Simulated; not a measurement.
# InF (model cell, started as CsCl type): a soft mode frozen in

Wanted: the energy along a soft mode of InF (model cell, started as CsCl type) and the structure at the end.

Method: DFT PBEsol, scalar-relativistic, plane waves, PAW.

Most raw output is cut from this account.

The structure was built from a prototype and need not be the compound's stable phase.

### Step 1. Set-up

Symmetry: Pm-3m, No. 221, cubic system. Conventional cell: a = 3.271 Å, b = 3.271 Å, c = 3.271 Å, α = 90.00°, β = 90.00°, γ = 90.00°. In has 8 F at 2.83 Å nearest. Nearest to F lie 8 In at 2.83 Å. Farther neighbours and most contacts between anions are not listed.

Coordinates:

```cif
data_structure
_symmetry_space_group_name_H-M 'P 1'
_symmetry_Int_Tables_number 1
_cell_length_a 3.2713
_cell_length_b 3.2713
_cell_length_c 3.2713
_cell_angle_alpha 90.000
_cell_angle_beta 90.000
_cell_angle_gamma 90.000
_cell_volume 35.01
loop_
_atom_site_label
_atom_site_type_symbol
_atom_site_fract_x
_atom_site_fract_y
_atom_site_fract_z
_atom_site_occupancy
In1 In 0.00000 0.00000 0.00000 1
F2 F 0.50000 0.50000 0.50000 1
```

### Step 2. The dispersion

The cell comes from relaxations at this level that are not shown. Stability and thermal properties need the whole zone. Linear response on a 4×4×4 q mesh gives force constants as far as a supercell of that size would.

File input.yaml:

```yaml
crystal:
  lattice:
    - [3.271261715, 0.0, 0.0]
    - [0.0, 3.271261715, 0.0]
    - [0.0, 0.0, 3.271261715]
  atoms:
    - { symbol: In, position: [0.0, 0.0, 0.0] }
    - { symbol: F, position: [0.5, 0.5, 0.5] }
kpoints:
  mp_grid: { grid: [16, 16, 16] }
hamiltonian:
  xc: pbesol
scf:
  occupations: { method: methfessel_paxton, width: 0.2 }
output:
  eigenvalues: true
phonons:
  method: dfpt
  qmesh: [4, 4, 4]
  temperatures: { t_max: 1000, t_step: 50 }
  qpath:
    path:
      - [[0.0, 0.0, 0.0], [0.0, 0.5, 0.0], [0.5, 0.5, 0.0], [0.0, 0.0, 0.0], [0.5, 0.5, 0.5], [0.0, 0.5, 0.0]]
      - [[0.5, 0.5, 0.5], [0.5, 0.5, 0.0]]
    npoints: 10
```

Run with:

```
$ dft run input.yaml --threads 4 --pin off --max-ram 7168MiB --backend cpu --events-out ev --progress --plain --runs-dir out
```

The job ended after 5.8 min (4 threads of Arm Neoverse V2, shared host; peak memory 2.8 GiB).

Numbers from this step:

```yaml
volume_per_atom: 17.50 Å³
gap_on_the_k_mesh: 0 eV
sum_rule_residual_before_enforcement: 1.15e-5 eV/Å²
lowest_frequency_on_the_path: -122.8 cm⁻¹
point_group: m-3m
highest_frequency_on_the_path_or_at_a_solved_wavevector: 233.1 cm⁻¹
highest_optical_mode_at_the_zone_centre_no_lo_to_term: -115.4 cm⁻¹
lowest_optical_zone_centre_mode: -115.4 cm⁻¹
lowest_mode_on_the_q_mesh_acoustic_modes_at_gamma_apart: -115.4 cm⁻¹
```

Frequencies (cm⁻¹) solved at each irreducible wavevector; negative means imaginary. Frequencies by wavevector, by row:

```
q in reciprocal lattice units  star  mode 1  mode 2  mode 3  mode 4  mode 5  mode 6
                        0 0 0     1  -115.4  -115.4  -115.4       0       0       0
                     0 0 0.25     6     -76     -76    26.7    26.7    82.5   210.5
                     0 0 -0.5     3   -56.4   -56.4    80.2    80.2   127.4   218.3
                  0 0.25 0.25    12  -107.1     -65    45.4    58.2    81.1   165.6
                  0 0.25 -0.5    12   -62.6    18.9    25.1      73   103.6   110.5
                  0 -0.5 -0.5     3  -103.9  -103.9   -68.3    63.6    89.6    89.6
               0.25 0.25 0.25     8   -12.6   -12.6    56.7    56.7    59.4   104.3
               0.25 0.25 -0.5    12   -49.3   -44.4    26.5    66.3    96.9   118.7
               0.25 -0.5 -0.5     6    15.7    61.2    61.2    82.7    82.7   111.4
               -0.5 -0.5 -0.5     1    72.3    72.3    72.3   137.2   137.2   137.2
```

Interpolated from a 4×4×4 q mesh. Phonon branches along the path, in cm⁻¹:

```
    point  branch 1  branch 2  branch 3  branch 4  branch 5  branch 6
        Γ      -115      -115      -115         0         0         0
  halfway       -76       -76        27        27        82       210
        X       -56       -56        80        80       127       218
  halfway       -63        19        25        73       104       110
        M      -104      -104       -68        64        90        90
  halfway      -107       -65        45        58        81       166
        Γ      -115      -115      -115         0         0         0
  halfway       -13       -13        57        57        59       104
        R        72        72        72       137       137       137
  halfway       -49       -44        26        66        97       119
        X       -56       -56        80        80       127       218
jump to R        72        72        72       137       137       137
  halfway        16        61        61        83        83       111
        M      -104      -104       -68        64        90        90
```

Symmetry leaves 10 wavevectors to solve. The lowest mode among them, the acoustic zeros apart, lies at Γ and is imaginary, 115.4i cm⁻¹, so the energy falls along it. Between them the interpolated path dips to 123i cm⁻¹.

### Step 3. The mode frozen in, largest atomic shift 0 Å

The mode followed lies at Γ with frequency 115.4i cm⁻¹ and is 3-fold degenerate, the softest among the wavevectors solved. At small amplitude the distorted cell has space group no. 160 by a symmetry search on the positions. The undistorted cell that holds it gives the zero of energy on the same k mesh.

input.yaml, the sections that differ from step 2:

```yaml
output:
  forces: true
  stress: true
  eigenvalues: true
# crystal, kpoints, hamiltonian, scf: as in step 2
# phonons: removed
```

The job ended after 1 s (4 threads; peak memory 0.36 GiB).

This step gave:

```
pressure                         : 0.005402 GPa
energy from the undistorted cell : 0 meV/atom
```

The run ends at a pressure of 0.01 GPa.

### Step 4. The mode frozen in, largest atomic shift 0.45 Å

The atoms are moved along the unstable eigenvector, the largest shift by 0.45 Å, with the cell fixed.

input.yaml, the sections that differ from step 3:

```yaml
crystal:
  lattice:
    - [3.271261715, 0.0, 0.0]
    - [0.0, 3.271261715, 0.0]
    - [0.0, 0.0, 3.271261715]
  atoms:
    - { symbol: In, position: [-0.013141463, 0.013141463, 0.013141463] }
    - { symbol: F, position: [0.5794212276, 0.4205787724, 0.4205787724] }
# kpoints, hamiltonian, scf, output: as in step 3
```

It took 3.8 s on 4 threads; peak memory 0.51 GiB; 14 s of CPU time.

This step gave:

```yaml
pressure: 2.720 GPa
energy_from_the_undistorted_cell: -31.78 meV/atom
```

The energy, extrapolated to zero smearing, is -31.78 meV/atom against the undistorted cell.

The run ends at a pressure of 2.72 GPa, with forces up to 0.022 eV/Å.

### Step 5. Energy along the mode, all amplitudes (two of the runs are shown above)

An imaginary frequency means negative curvature, so the energy should fall and then rise again as anharmonic terms take over.

This step gave:

- depth at the lowest point sampled: 31.78 meV/atom
- largest atomic shift at that point: 0.45 Å

The energy from the parent by largest atomic shift:

```
largest atomic shift (Å)  energy from the parent (meV/atom)
                   0.000                                  0
                   0.040                             -0.433
                   0.080                              -1.72
                   0.140                              -5.15
                   0.220                              -12.0
                   0.320                              -22.6
                   0.450                              -31.8
                   0.600                               -9.1
```

Displacement at unit largest shift by atom:

```
atom   x (Å)   y (Å)   z (Å)   size
 In1  -0.096   0.096   0.096  0.166
  F2   0.577  -0.577  -0.577  0.999
```

The lowest of the steps tried is at 0.45 Å, 31.8 meV/atom below the parent; the bottom of the well need not coincide with a step.

### Step 6. Relaxation from the frozen mode

Starting from the lowest point found, all atoms and the cell are let go, so that strain and other modes of the same symmetry can join in.

input.yaml, as its differences from that of step 4:

```diff
@@ -18 +18,6 @@
   eigenvalues: true
+relax:
+  adjacent_minimum: "off"
+  f_tol: 0.002
+  max_steps: 120
+  cell: { stress_tol: 0.03 }
```

It took 1.9 min on 4 threads; peak memory 0.59 GiB; 7.5 min of CPU time.

Relaxation path (22 of 24):

```
step  energy less that of the first step (eV)  largest force component (eV/Å)  pressure (GPa)  volume (Å³)
   1                                   0.0000                          0.0125            2.72        35.01
   2                                  -0.0163                          0.0784           -1.16        38.42
   3                                  -0.0230                          0.0505           -0.54        38.07
   4                                  -0.0257                          0.0235            0.09        38.28
   5                                  -0.0265                          0.0010            0.01        38.15
   6                                  -0.0265                          0.0002            0.00        38.15
   8                                  -0.0500                          0.0045            0.40        39.13
   9                                  -0.0491                          0.0119            0.02        40.19
  10                                  -0.0501                          0.0034           -0.04        39.99
  11                                  -0.0502                          0.0007            0.02        39.96
 12*                                  -0.0588                          0.0004            0.16        39.96
  13                                  -0.0600                          0.0007            0.08        40.37
  14                                  -0.0597                          0.0033            0.02        40.74
  15                                  -0.0597                          0.0013           -0.03        40.73
  16                                  -0.0598                          0.0001            0.00        40.70
 17*                                  -0.0624                          0.0005            0.04        40.70
  19                                  -0.0622                          0.0014           -0.02        40.98
 20*                                  -0.0629                          0.0017           -0.01        40.98
  21                                  -0.0628                          0.0004            0.01        41.06
 22*                                  -0.0630                          0.0003            0.01        41.06
  23                                  -0.0630                          0.0002            0.00        41.10
 24*                                  -0.0630                          0.0002            0.00        41.10
```

Relaxation steps marked * repeat the geometry before them on a plane-wave basis chosen anew for their cell, so energy and pressure can jump there. Other such steps can lie between the rows shown.

The run keeps the 6 symmetry operations that it works with, so distortions that break them were not tested.

```
     cell as run  before  after   change
           a (Å)   3.271  3.485   +6.5 %
           b (Å)   3.271  3.485   +6.5 %
           c (Å)   3.271  3.485   +6.5 %
           α (°)   90.00  81.65   -9.3 %
           β (°)   90.00  98.35   +9.3 %
           γ (°)   90.00  98.35   +9.3 %
volume (Å³/atom)   17.50  20.55  +17.4 %
```

The atoms that moved most (Å, as changes of fractional coordinates times the final cell):

```
atom      dx      dy      dz  length
 In1  -0.141   0.141   0.141   0.244
  F2   0.141  -0.141  -0.141   0.244
```

The relaxed structure:

```cif
data_structure
_symmetry_space_group_name_H-M 'P 1'
_symmetry_Int_Tables_number 1
_cell_length_a 3.4849
_cell_length_b 3.4849
_cell_length_c 3.4849
_cell_angle_alpha 81.651
_cell_angle_beta 98.349
_cell_angle_gamma 98.349
_cell_volume 41.10
loop_
_atom_site_label
_atom_site_type_symbol
_atom_site_fract_x
_atom_site_fract_y
_atom_site_fract_z
_atom_site_occupancy
In1 In 0.95128 0.04872 0.04872 1
F2 F 0.61500 0.38500 0.38500 1
```

This step gave:

* pressure: 0.001225 GPa
* volume per atom: 20.55 Å³
* gap on the k-mesh: 0.7305 eV

The distorted start has space group R3m; the relaxation ends in R3m.

### Step 7. The new phase in its own primitive cell

The relaxed structure is symmetrised, reduced to its primitive cell and relaxed tightly, as its phonons need.

File input.yaml:

```yaml
crystal:
  lattice:
    - [2.278305784, 1.3153804577, 2.2855616158]
    - [-2.278305784, 1.3153804577, 2.2855616158]
    - [0.0, -2.6307609154, 2.2855616158]
  atoms:
    - { symbol: In, position: [0.9512754559, 0.9512754559, 0.9512754559] }
    - { symbol: F, position: [0.6150043087, 0.6150043087, 0.6150043087] }
kpoints:
  mp_grid: { grid: [9, 9, 9] }
hamiltonian:
  xc: pbesol
scf:
  occupations: { method: fixed }
output:
  forces: true
  stress: true
  eigenvalues: true
relax:
  adjacent_minimum: "off"
  f_tol: 0.001
  max_steps: 60
  cell: { stress_tol: 0.01 }
```

Wall time 2.5 s (4 threads); peak memory 0.37 GiB; 9.2 s of CPU time.

Little changed from the start: no atom moved by 0.005 Å and no cell edge by 0.1 %.

Numbers from this step:

- pressure: -0.003119 GPa
- gap on the k-mesh: 1.054 eV
- direct gap on mesh: 2.272 eV

The largest force component left is 0.43 meV/Å and the pressure is -0.003 GPa, within the tolerances set. The cell now holds 20.55 Å³/atom.

### Step 8. Modes of the new phase, k-mesh 9×9×9, occupations fixed

A relaxed structure may still be a saddle point, so its zone-centre modes are computed. The response to a homogeneous field gives the Born charges and the dielectric tensor, and its change with displacement the Raman tensors.

input.yaml, the sections that differ from step 7:

```yaml
output:
  eigenvalues: true
phonons:
  method: dfpt
  dielectric: true
  rigid_motions: translations
  raman: true
# crystal, kpoints, hamiltonian, scf: as in step 7
# relax: removed
```

Wall time 1.7 min (4 threads); peak memory 1.3 GiB; 6.7 min of CPU time.

Numbers from this step:

- sum-rule residual before enforcement: 5.57e-5 eV/Å²
- miss of the charge sum rule: 0.001387 e
- estimated error of the dielectric tensor: 0.02875
- estimated error of the Born charges: 0.01813 e
- point group: 3m
- highest optical mode at the zone centre (no LO-TO term): 199.2 cm⁻¹
- lowest optical zone-centre mode: 64.5 cm⁻¹
- mean high-frequency dielectric constant: 6.597
- largest Born charge (third of the trace): 1.985 e
- mean static dielectric constant: 54.13
- top of the zone-centre spectrum with the field: 291.2 cm⁻¹

Patterns of degenerate modes are one choice out of their space. Modes at Γ, with each element's share of the kinetic energy:

```
mode  frequency (cm⁻¹)  symmetry  In %  F %
   1               0.0  acoustic    86   14
   2               0.0  acoustic    86   14
   3               0.0  acoustic    86   14
   4              64.5         E    14   86
   5              64.5         E    14   86
   6             199.2        A1    14   86
```

Displacements in mode 4 (64.5 cm⁻¹), the largest set to 1:
```
In1  0.03 -0.17  0.00
F2  -0.17  1.00  0.00
```

Displacements in mode 6 (199.2 cm⁻¹), the largest set to 1:
```
In1  0.00  0.00 -0.17
F2   0.00  0.00  1.00
```

Optical modes at the zone centre, without and with the macroscopic field of the longitudinal modes; each column is sorted by frequency, so a row need not hold one and the same mode. Modes with and without the field, by row:

```
rank among optical modes  no field (cm⁻¹)  q along (1, 0, 0) (cm⁻¹)  q along (0, 0, 1) (cm⁻¹)
                       1             64.5                      64.5                      64.5
                       2             64.5                     199.2                      64.5
                       3            199.2                     217.7                     291.2
```

Born charge (rows field, columns displacement) (e), principal values of the symmetric part by kind of site:

```
atom  atoms with these values    low  middle   high   mean
 In1                        1   1.95    1.95   2.05   1.99
  F2                        1  -2.05   -1.95  -1.95  -1.99
```

In full for In1:

```
1.95 0.00 0.00
0.00 1.95 0.00
0.00 0.00 2.05
```

High-frequency dielectric tensor:

```
6.49 0.00 0.00
0.00 6.49 0.00
0.00 0.00 6.82
```

Static dielectric tensor (ions relaxed, fixed cell):

```
73.91  0.00  0.00
 0.00 73.91  0.00
 0.00  0.00 14.57
```

Transverse modes. Lines of the infrared spectrum (strongest = 100):

```
position (cm⁻¹)  label  relative intensity
             64      E                 100
            199     A1                  55
```

Activity x (w_L - w)^4 (n + 1)/w, 532 nm, 300 K; the tensors are static ones, while 532 nm light lies above the computed direct gap, where resonance would change the heights; modes without the macroscopic field alone. Lines of the Raman spectrum (strongest = 100):

```
position (cm⁻¹)  label  relative intensity
             64      E                 100
            199     A1                 4.5
```

Before it was imposed, the acoustic sum rule was missed by 5.6e-5 eV/Å² and the charge sum rule by 0.0014 e. Small misses are needed for a sound result but don't prove that mesh and cutoff are converged. The lowest optical mode is real, 64.5 cm⁻¹.

The log warns of the k mesh: “the force constants stand on the 9×9×9 k-mesh, whose period is 12.57 times the interband length at k = (0.1111, 0.1111, -0.4444), direct gap 2.272 eV, under 14: take them and everything formed from them as unconverged”.

### Step 9. Results

```yaml
unstable_mode_of_the_parent: q = (0, 0, 0), 115i cm⁻¹
depth_at_the_lowest_point_sampled: 31.8 meV/atom
largest_atomic_shift_at_that_point: 0.45 Å
space_group_reached_within_0p01_a: R3m
energy_gained_over_the_parent_first_relaxation_on_the_mesh_of_the_frozen_mode: 63.2 meV/atom
volume_per_atom_phase_reached: 20.5 Å³
gap_on_the_k_mesh_phase_reached: 1.05 eV
lowest_optical_zone_centre_mode_phase_reached: 64.5 cm⁻¹
highest_optical_mode_at_the_zone_centre_no_lo_to_term_phase_reached: 199 cm⁻¹
```

In words: Along this mode the structure falls into R3m, 63.2 meV/atom below the parent. At the parent's cell the well is 31.78 meV/atom deep on the steps tried, with its lowest point at a shift of 0.45 Å. Relaxing atoms and cell changes the gain by +31.47 meV/atom against the lowest step (energies at zero smearing). The new phase has no imaginary mode at the zone centre of its cell; other wavevectors were not checked. Of the 4 patterns followed to their end from this parent, this one ends 42.1 meV/atom above the lowest, P4/mmm. Each path keeps the symmetry of its pattern, so a lower phase may lie along a pattern not tried. With the field response the log warns that the k mesh is coarse for the force constants too, so the frequencies may not be converged. With no gap, or one that is small against the smearing, the frequencies hang on the k mesh and the smearing, most of all near Kohn anomalies. A phonon run warned that its eigensolver left some bands unconverged in a pass. The starting cell was built on a prototype and not taken from a measurement, so the phase need not exist.

[Logs are printed without paths, hosts, clocks, repeated set-up lines and the standing remarks that a program may print on its own settings, such as how far it seeks lower states.]

[Hosts, paths, dates, database ids (printed as entryN), source tags and the programs' standing remarks are cut or masked in the printed files.]
